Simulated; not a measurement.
# Moving the knobs of a GW run on ZrS2 (2H monolayer)

A base run on ZrS2 (2H monolayer), then changed inputs.

Method: G0W0 on PBEsol, plane waves, PAW; PAW set soft_1.

In doubt: GW ran without a cut-off Coulomb interaction for the vacuum (step 4), so the values of those runs are not to be relied on.

## 1. The starting structure

The cell holds 3 atoms: 1 Zr and 2 S. Cell: a = 3.525 Å, b = 3.525 Å, c = 29.500 Å, α = 90.0°, β = 90.0°, γ = 120.0°. Vacuum lies along c.

The structure was relaxed with PBEsol. The runs that relaxed it are not among those shown. The Coulomb interaction is cut off across the vacuum.

## 2. The base run: 3×3×1 mesh, 286 empty bands, screening to 54 eV, PAW set soft_1 files

G0W0 replaces the xc potential by the self-energy, built once from these orbitals. Only a window of levels is corrected, while the sums run over the empty bands that the input names. This step takes PAW set soft_1 files.

The input, input.yaml:

```yaml
crystal:
  lattice:
    - [3.5252198876, 0.0, 0.0]
    - [-1.7626099438, 3.0529299766, 0.0]
    - [0.0, 0.0, 29.5]
  atoms:
    - { symbol: Zr, position: [0.3333333333, 0.6666666667, 0.5] }
    - { symbol: S, position: [0.6666666667, 0.3333333333, 0.5531178447] }
    - { symbol: S, position: [0.6666666667, 0.3333333333, 0.4468821553] }
  periodic: [true, true, false]
kpoints:
  mp_grid: { grid: [3, 3, 1] }
hamiltonian:
  xc: pbesol
  pseudopotentials: { kind: paw, paw: { folder: soft_1 }, xc_functional: pbe }
scf:
  occupations: { method: fixed }
gw:
  n_empty_bands: 286
  ecut_chi: 54.0
  qp_bands: [v2, c2]
  qp_kpoints: band_edges
  screening: { model: contour_deformation }
```

Started as:

```bash
dft run input.yaml --threads 4 --pin off --max-ram 17510MiB --backend cpu --events-out ev --progress --plain --runs-dir out
```

Numbers of over 12 decimals in the logs are rounded to 6 here.

The program printed:

```text
Engine: dft, aarch64-unknown-linux-gnu
Pseudopotentials: kind: paw
Pseudopotential: Zr, paw, valence charge 12, recommended cutoff 420 eV (normal), soft_1/Zr.paw
Pseudopotential: S, paw, valence charge 6, recommended cutoff 420 eV (normal), soft_1/S.paw
Functional definition: PBEsol
  exchange = pbesol_x
  correlation = pbesol_c
Crystal: 3 atoms, lattice volume = 317.486 Å³
Basis set: ecut = 420 eV, 6153 PW (Γ)
Bands: 16, of which v1, the nominal top of the filled ones, is band 12 counted from 1 (11 counted from 0)
Symmetry: 12 space group operations
Space group: P-6m2 (ITA 187), of the structure as read, at distance tolerance 6.8e-5 Å
k-points: 3 of 9 (time reversal used)
Non-local potential: Zr, projectors of the file, l = 0: 3, l = 1: 2, l = 2: 2, l = 3: 1
Non-local potential: S, projectors of the file, l = 0: 2, l = 1: 2, l = 2: 1
PAW form: soft (Blöchl's): semilocal exchange-correlation on the pseudo side does not see the compensation charge
PAW frozen core: Zr, regenerated for the run's functional, and the local potential with it (the file was generated under x = pbe(κ = 0.804, μ = 0.219515), c = pbe(β = 0.066725))
PAW frozen core: S, regenerated for the run's functional, and the local potential with it (the file was generated under x = pbe(κ = 0.804, μ = 0.219515), c = pbe(β = 0.066725))
PAW one-centre angular grid: Zr, 590 points (default); XC on 64 Gauss nodes
PAW one-centre angular grid: S, 110 points (default); XC on 64 Gauss nodes
Initial density: superposition of atomic densities (neutral atoms: chi_scale 0, normalization atom)
Initial wavefunctions: pseudopotential atomic-orbital guess
Functional: x = pbesol(κ = 0.804, μ = 0.123457), c = pbesol(β = 0.046)
SCF iter   1: F=—  HF=-5903.319750 eV  |F-HF|=—  |Δ(HF+E_count)|=         —  Δρ=2.23e-2  dr2=2.51e0  ethr=3.10e-3  ⟨swp⟩=8.0  Hψ=344  notcnv=0  defer=3
preconditioner: auto → none  [insulator: Δε(μ)=1.783 eV  Ē_g=8.431 eV  n_scr=16 (ndim 8)  ℏωp=8.3 eV  f_vac=0.753  ε∞_Penn≈2.0]
SCF iter   2: F=—  HF=-5902.709695 eV  |F-HF|=—  |Δ(HF+E_count)|=   6.10e-1  Δρ=1.30e-2  dr2=1.02e0  ethr=3.10e-3  ⟨swp⟩=4.3  Hψ=156  notcnv=0  defer=5
SCF iter   3: F=—  HF=-5902.641709 eV  |F-HF|=—  |Δ(HF+E_count)|=   6.80e-2  Δρ=7.77e-3  dr2=6.03e-1  ethr=3.10e-3  ⟨swp⟩=5.0  Hψ=126  notcnv=0  defer=6
SCF iter   4: F=—  HF=-5902.547950 eV  |F-HF|=—  |Δ(HF+E_count)|=   9.38e-2  Δρ=3.98e-3  dr2=1.12e-1  ethr=2.51e-3  ⟨swp⟩=1.3  Hψ=76  notcnv=0  defer=4
SCF iter   5: F=—  HF=-5902.539571 eV  |F-HF|=—  |Δ(HF+E_count)|=   8.38e-3  Δρ=1.07e-3  dr2=6.41e-3  ethr=4.66e-4  ⟨swp⟩=3.7  Hψ=87  notcnv=0  defer=5
SCF iter   6: F=—  HF=-5902.538321 eV  |F-HF|=—  |Δ(HF+E_count)|=   1.25e-3  Δρ=3.71e-4  dr2=8.32e-4  ethr=2.67e-5  ⟨swp⟩=3.3  Hψ=111  notcnv=0  defer=6
[...]
SCF iter  11: F=-5902.538144 eV  HF=-5902.538144 eV  |F-HF|=3.17e-8  |Δ(HF+E_count)|=   1.39e-7  Δρ=1.68e-6  dr2=3.68e-8  ethr=4.17e-10  ⟨swp⟩=9.3  Hψ=318  notcnv=0
SCF 1 converged in 11 iterations: F = -5902.538144 eV  dr2 = 3.68e-8
[...]
NSCF: frozen V_eff on 3 k-points
G₀W₀ screening: q 1/3
[... further progress lines ...]
NSCF: frozen V_eff on 1 k-points
SCF converged after 11 iterations
Free energy (F): -5902.538144 eV
Harris-Foulkes:  -5902.538144 eV  (|F-HF|=3.17e-8)
Internal energy: -5902.538144 eV  (E = F + TS)
E sigma→0 (E₀):  -5902.538144 eV
Fermi energy:    -7.128430 eV
--- Per-component energies (eV) ---
  E_band       = -486.604436
  E_kinetic    = 527.939264
  E_local      = -29783.621605  (includes V_loc(G=0)·N_el)
  E_nonlocal   = 144.491810
  E_hartree    = 14543.544146
  E_xc         = -330.157066
  E_vxc        = -348.052788  (∫ρ·V_xc dr)
  E_paw        = -4094.117350  (= ΣΔE_a)
  E_vpaw       = -114.465508  (= ΣTr[D̂ρ^β])
  E_aug_tail   = -0.000024  (compensation charges beyond the density's cutoff)
  E_ewald      = 13089.093061
  E_core_change = 0.289620  (= ΣΔE_core)
  E_smearing   = -0.000000  (= −TS)
  E_closure    = -0.000000  (closes the sum)
  Σ components = -5902.538144   (vs F -5902.538144, Δ=0.00e0)
--- Band table (eV) ---
  k-point 0: bands = [... 8 lower, -8.3765, -7.3906, -7.3906, -7.1813, -4.4291, -2.9546, -2.9546, -2.8286]
  k-point 1: bands = [... 8 lower, -9.3300, -8.4460, -7.6176, -7.1284, -5.8856, -2.8827, -2.5411, -2.2175]
  k-point 2: bands = [... 8 lower, -9.4109, -9.1897, -8.3103, -7.4331, -5.2174, -3.6741, -1.6104, -1.4840]
--- G₀W₀: contour deformation, 7 samples at zero and on the imaginary axis and 1 off it, 9 q-points, 286 empty bands' worth ---
  eigenvalues of the whole cell's RPA ε∞ on this k-mesh (on a slab, of 1 + 4πα/V) = 1.1661, 2.9758, 2.9758; static W/v taken at q = 0 is 0.514751
  gw.qp_kpoints: band_edges: 3 of 3 stored k-points solved, in 1 pass; an edge of the gap read off the rows below is read off those points alone
  `?` marks the rows in doubt; gw_qp.tsv's column doubts and the gw_qp event give each row's grounds
    ik  band        ε_KS         Σx   Σc(E_QP)       V_xc       Z   E_QP_lin       E_QP  E_QP is
     0    11     -7.3906   -18.3763     2.1107   -16.1050  0.6966    -7.5524    -7.5512  root
     0    12     -7.1813   -16.8014     2.3549   -14.0984  0.6989    -7.5357    -7.5292  root
     0    13     -4.4291    -9.7521    -4.6777   -15.2061  0.6947    -3.6081    -3.6528  root
     0    14     -2.9546   -11.3861    -4.2286   -16.5902  0.7137    -1.9063    -1.9791  root
     1    11     -7.6176   -18.2646     2.3415   -15.6373  0.6925    -7.9082    -7.9034  root
     1    12     -7.1284   -17.6205     2.3558   -14.9651  0.6946    -7.4327    -7.4280  root
     1    13     -5.8856    -9.2308    -4.2327   -14.2218  0.7153    -5.0911    -5.1274  root
     1    14     -2.8827   -11.0436    -5.2609   -17.3281  0.7317    -1.7184    -1.8590  root ?
     2    11     -8.3103   -17.6967     2.7655   -14.5535  0.6692    -8.7052    -8.6880  root
     2    12     -7.4331   -18.1918     2.4878   -15.4302  0.6855    -7.7109    -7.7068  root
     2    13     -5.2174   -10.0514    -4.4853   -15.3957  0.7084    -4.3060    -4.3585  root
     2    14     -3.6741    -9.8341    -5.5399   -16.3695  0.7149    -2.6236    -2.6786  root
```

It took 28 s on 4 threads of Arm Neoverse V1, shared host; peak memory 1.8 GiB; 1.7 min of CPU time.

The column dr2 measures how far the density is from self-consistency, as an energy; F and HF (Harris–Foulkes) agree once it is small.

This step gave:

```
bands summed                                 : 298
plane waves in the screening matrix          : 275
q-points in the mesh                         : 9
G0W0 gap on the mesh                         : 2.301 eV
k of the valence top                         : 0, 0.3333, 0
k of the conduction bottom                   : 0, 0.3333, 0
starting gap on the mesh                     : 1.243 eV
Z at the valence top                         : 0.6946
Z at the conduction bottom                   : 0.7153
least direct G0W0 gap on the computed points : 2.301 eV
```

The gap on the mesh goes from 1.24 eV to 2.30 eV, a correction of +1.06 eV. Between the two edge states, bare exchange in place of the xc potential would open the gap by 7.65 eV, and correlation takes back 6.59 eV.

## 3. Variant: taller cell

The cell differs from the one that the last finished run ended in (c 29.500 → 41.500 Å).

input.yaml, the sections that differ from step 2:

```yaml
crystal:
  lattice:
    - [3.5252198876, 0.0, 0.0]
    - [-1.7626099438, 3.0529299766, 0.0]
    - [0.0, 0.0, 41.5]
  atoms:
    - { symbol: Zr, position: [0.3333333333, 0.6666666667, 0.5] }
    - { symbol: S, position: [0.6666666667, 0.3333333333, 0.537758468] }
    - { symbol: S, position: [0.6666666667, 0.3333333333, 0.462241532] }
  periodic: [true, true, false]
gw:
  n_empty_bands: 402
  ecut_chi: 54.0
  qp_bands: [v2, c2]
  qp_kpoints: band_edges
  screening: { model: contour_deformation }
# kpoints, hamiltonian, scf: as in step 2
```

The program printed:

```text
[...]
Crystal: 3 atoms, lattice volume = 446.633 Å³
Basis set: ecut = 420 eV, 8701 PW (Γ)
Bands: 16, of which v1, the nominal top of the filled ones, is band 12 counted from 1 (11 counted from 0)
[... 1 set-up line as in the run before ...]
[...]
k-points: 3 of 9 (time reversal used)
[...]
SCF iter   1: F=—  HF=-5903.320087 eV  |F-HF|=—  |Δ(HF+E_count)|=         —  Δρ=1.88e-2  dr2=2.51e0  ethr=3.10e-3  ⟨swp⟩=8.0  Hψ=351  notcnv=0  defer=2
[...]
SCF iter   9: F=-5902.538102 eV  HF=-5902.538102 eV  |F-HF|=2.90e-8  |Δ(HF+E_count)|=   6.15e-7  Δρ=2.80e-6  dr2=4.18e-8  ethr=4.17e-10  ⟨swp⟩=11.7  Hψ=375  notcnv=0
SCF 1 converged in 9 iterations: F = -5902.538102 eV  dr2 = 4.18e-8
[...]
NSCF: frozen V_eff on 3 k-points
G₀W₀ screening: q 1/3
[... further progress lines ...]
[...]
SCF converged after 9 iterations
Free energy (F): -5902.538102 eV
[...]
Internal energy: -5902.538102 eV  (E = F + TS)
E sigma→0 (E₀):  -5902.538102 eV
Fermi energy:    -7.128718 eV
[...]
--- Band table (eV) ---
  k-point 0: bands = [... 8 lower, -8.3769, -7.3909, -7.3909, -7.1816, -4.4294, -2.9550, -2.9550, -2.8289]
  k-point 1: bands = [... 8 lower, -9.3303, -8.4464, -7.6180, -7.1287, -5.8860, -2.8830, -2.5414, -2.2179]
  k-point 2: bands = [... 8 lower, -9.4113, -9.1900, -8.3106, -7.4334, -5.2178, -3.6745, -1.6106, -1.4843]
[...]
0    11     -7.3909   -18.3763     2.1091   -16.1050  0.6966    -7.5545    -7.5532  root
     0    12     -7.1816   -16.8014     2.3532   -14.0985  0.6989    -7.5378    -7.5312  root
     0    13     -4.4294    -9.7522    -4.6810   -15.2063  0.6947    -3.6121    -3.6564  root
     0    14     -2.9550   -11.3861    -4.2305   -16.5902  0.7137    -1.9090    -1.9814  root
     1    11     -7.6180   -18.2646     2.3398   -15.6373  0.6925    -7.9103    -7.9055  root
     1    12     -7.1287   -17.6205     2.3536   -14.9651  0.6946    -7.4353    -7.4305  root
     1    13     -5.8860    -9.2309    -4.2351   -14.2219  0.7153    -5.0942    -5.1302  root
     1    14     -2.8830   -11.0436    -5.2633   -17.3281  0.7317    -1.7221    -1.8618  root ?
     2    11     -8.3106   -17.6967     2.7639   -14.5535  0.6692    -8.7073    -8.6899  root
     2    12     -7.4334   -18.1918     2.4853   -15.4302  0.6855    -7.7137    -7.7095  root
     2    13     -5.2178   -10.0515    -4.4873   -15.3957  0.7084    -4.3087    -4.3608  root
     2    14     -3.6745    -9.8341    -5.5437   -16.3694  0.7150    -2.6286    -2.6829  root
```

Elapsed: 67 s, on 4 threads; peak memory 3.1 GiB; 4.2 min of CPU time.

The G0W0 gap on the mesh is 2.300 eV.

Against the base:

```tsv
setting	base	variant
empty bands	286	402
cell height (Å)	29.5	41.5
```

```tsv
quantity	variant	base
starting gap on the mesh	1.243	1.243
G0W0 gap on the mesh	2.300	2.301
least direct G0W0 gap on the computed points	2.300	2.301
Z at the valence top	0.695	0.695
Z at the conduction bottom	0.715	0.715
```

## 4. Variant: repeated sheets, Coulomb interaction not cut

The cell differs from the one that the last finished run ended in (c 41.500 → 27.200 Å).

input.yaml, the sections that differ from step 3:

```yaml
crystal:
  lattice:
    - [3.5252198876, 0.0, 0.0]
    - [-1.7626099438, 3.0529299766, 0.0]
    - [0.0, 0.0, 27.2]
  atoms:
    - { symbol: Zr, position: [0.3333333333, 0.6666666667, 0.5] }
    - { symbol: S, position: [0.6666666667, 0.3333333333, 0.5576094272] }
    - { symbol: S, position: [0.6666666667, 0.3333333333, 0.4423905728] }
  periodic: [true, true, true]
gw:
  n_empty_bands: 263
  ecut_chi: 54.0
  qp_bands: [v2, c2]
  qp_kpoints: band_edges
  screening: { model: contour_deformation }
# kpoints, hamiltonian, scf: as in step 3
```

The program printed:

```text
[...]
Crystal: 3 atoms, lattice volume = 292.733 Å³
Basis set: ecut = 420 eV, 5665 PW (Γ)
Bands: 16, of which v1, the nominal top of the filled ones, is band 12 counted from 1 (11 counted from 0)
[... 1 set-up line as in the run before ...]
[...]
k-points: 3 of 9 (time reversal used)
[...]
SCF iter   1: F=—  HF=-5903.322195 eV  |F-HF|=—  |Δ(HF+E_count)|=         —  Δρ=2.33e-2  dr2=2.53e0  ethr=3.10e-3  ⟨swp⟩=6.3  Hψ=287  notcnv=0  defer=3
[...]
SCF iter   9: F=-5902.538109 eV  HF=-5902.538109 eV  |F-HF|=6.98e-8  |Δ(HF+E_count)|=   4.49e-7  Δρ=3.56e-6  dr2=8.43e-8  ethr=4.17e-10  ⟨swp⟩=8.3  Hψ=273  notcnv=0
SCF 1 converged in 9 iterations: F = -5902.538109 eV  dr2 = 8.43e-8
[...]
G₀W₀ screening: q 1/3
[... further progress lines ...]
[...]
SCF converged after 9 iterations
Free energy (F): -5902.538109 eV
[...]
Internal energy: -5902.538109 eV  (E = F + TS)
E sigma→0 (E₀):  -5902.538109 eV
Fermi energy:    -3.999328 eV
[...]
--- Band table (eV) ---
  k-point 0: bands = [... 8 lower, -5.2474, -4.2615, -4.2615, -4.0522, -1.3001, 0.1745, 0.1745, 0.3005]
  k-point 1: bands = [... 8 lower, -6.2009, -5.3169, -4.4886, -3.9993, -2.7566, 0.2464, 0.5880, 0.9115]
  k-point 2: bands = [... 8 lower, -6.2819, -6.0606, -5.1812, -4.3040, -2.0883, -0.5450, 1.5187, 1.6451]
[...]
0    11     -4.2615   -18.4408     2.1803   -16.1050  0.6951    -4.4182    -4.4170  root
     0    12     -4.0522   -16.9310     2.4485   -14.0984  0.6973    -4.4442    -4.4362  root
     0    13     -1.3001    -9.6684    -4.7347   -15.2061  0.6932    -0.4491    -0.4971  root
     0    14      0.1745   -11.3562    -4.2616   -16.5902  0.7121     1.2180     1.1470  root
     1    11     -4.4886   -18.3079     2.4035   -15.6373  0.6910    -4.7597    -4.7557  root
     1    12     -3.9993   -17.7205     2.4389   -14.9651  0.6931    -4.3210    -4.3158  root
     1    13     -2.7566    -9.1889    -4.2725   -14.2218  0.7138    -1.9601    -1.9961  root
     1    14      0.2464   -11.0222    -5.2890   -17.3281  0.7298     1.4005     1.2635  root ?
     2    11     -5.1812   -17.7395     2.8249   -14.5535  0.6678    -5.5577    -5.5423  root
     2    12     -4.3040   -18.2683     2.5630   -15.4302  0.6840    -4.5831    -4.5790  root
     2    13     -2.0883   -10.0364    -4.5132   -15.3957  0.7070    -1.1923    -1.2422  root
     2    14     -0.5450    -9.8278    -5.5614   -16.3695  0.7146     0.4879     0.4354  root
```

It took 21 s on 4 threads; peak memory 1.5 GiB; 76 s of CPU time.

Against the base:

```tsv
setting	base	variant
empty bands	286	263
cell height (Å)	29.5	27.2
Coulomb cut-off	across the vacuum	none
```

```tsv
quantity	variant	base
starting gap on the mesh	1.243	1.243
G0W0 gap on the mesh	2.320	2.301
least direct G0W0 gap on the computed points	2.320	2.301
Z at the valence top	0.693	0.695
Z at the conduction bottom	0.714	0.715
```

## 5. Summary of results

```
base                                         : 2.30 eV, 28 s
taller cell                                  : 2.30 eV, 67 s
repeated sheets, Coulomb interaction not cut : 2.32 eV, 21 s
```

In words: Taller cell: the gap moves by −0.0003 eV and the time by a factor of 2.4. The variant differs from the base in empty bands and cell height together, so the change can't be laid to one of them. Repeated sheets, Coulomb interaction not cut: the gap moves by +0.02 eV; such settings are too crude to quote. The variant differs from the base in empty bands, cell height and Coulomb cut-off together, so the change can't be laid to one of them. All runs here use a coarse mesh and modest cutoffs; they test settings and are not final values. Mesh or cutoff lie under what a gap needs, so these runs test behaviour and cost; their gaps are not to be quoted. The mesh in the plane is coarse for a sheet; gap and any exciton binding can still move on denser ones. The many-body steps are scalar-relativistic: spin-orbit coupling is not in them.

[Paths, hosts, dates, memory and timing lines, banners, echoed tables and standing remarks are left out of the program output.]

[Logs are printed without paths, hosts, clocks, repeated set-up lines and the standing remarks that a program may print on its own settings, such as how far it seeks lower states.]

[Runs of the session that timed out or met a known fault of the program may be left out.]

[Cells called generated may have been cut or substituted from an entry of the Crystallography Open Database or the Materials Project.]

[Hosts, paths, dates, database ids (printed as entryN), source tags and the programs' standing remarks are cut or masked in the printed files.]
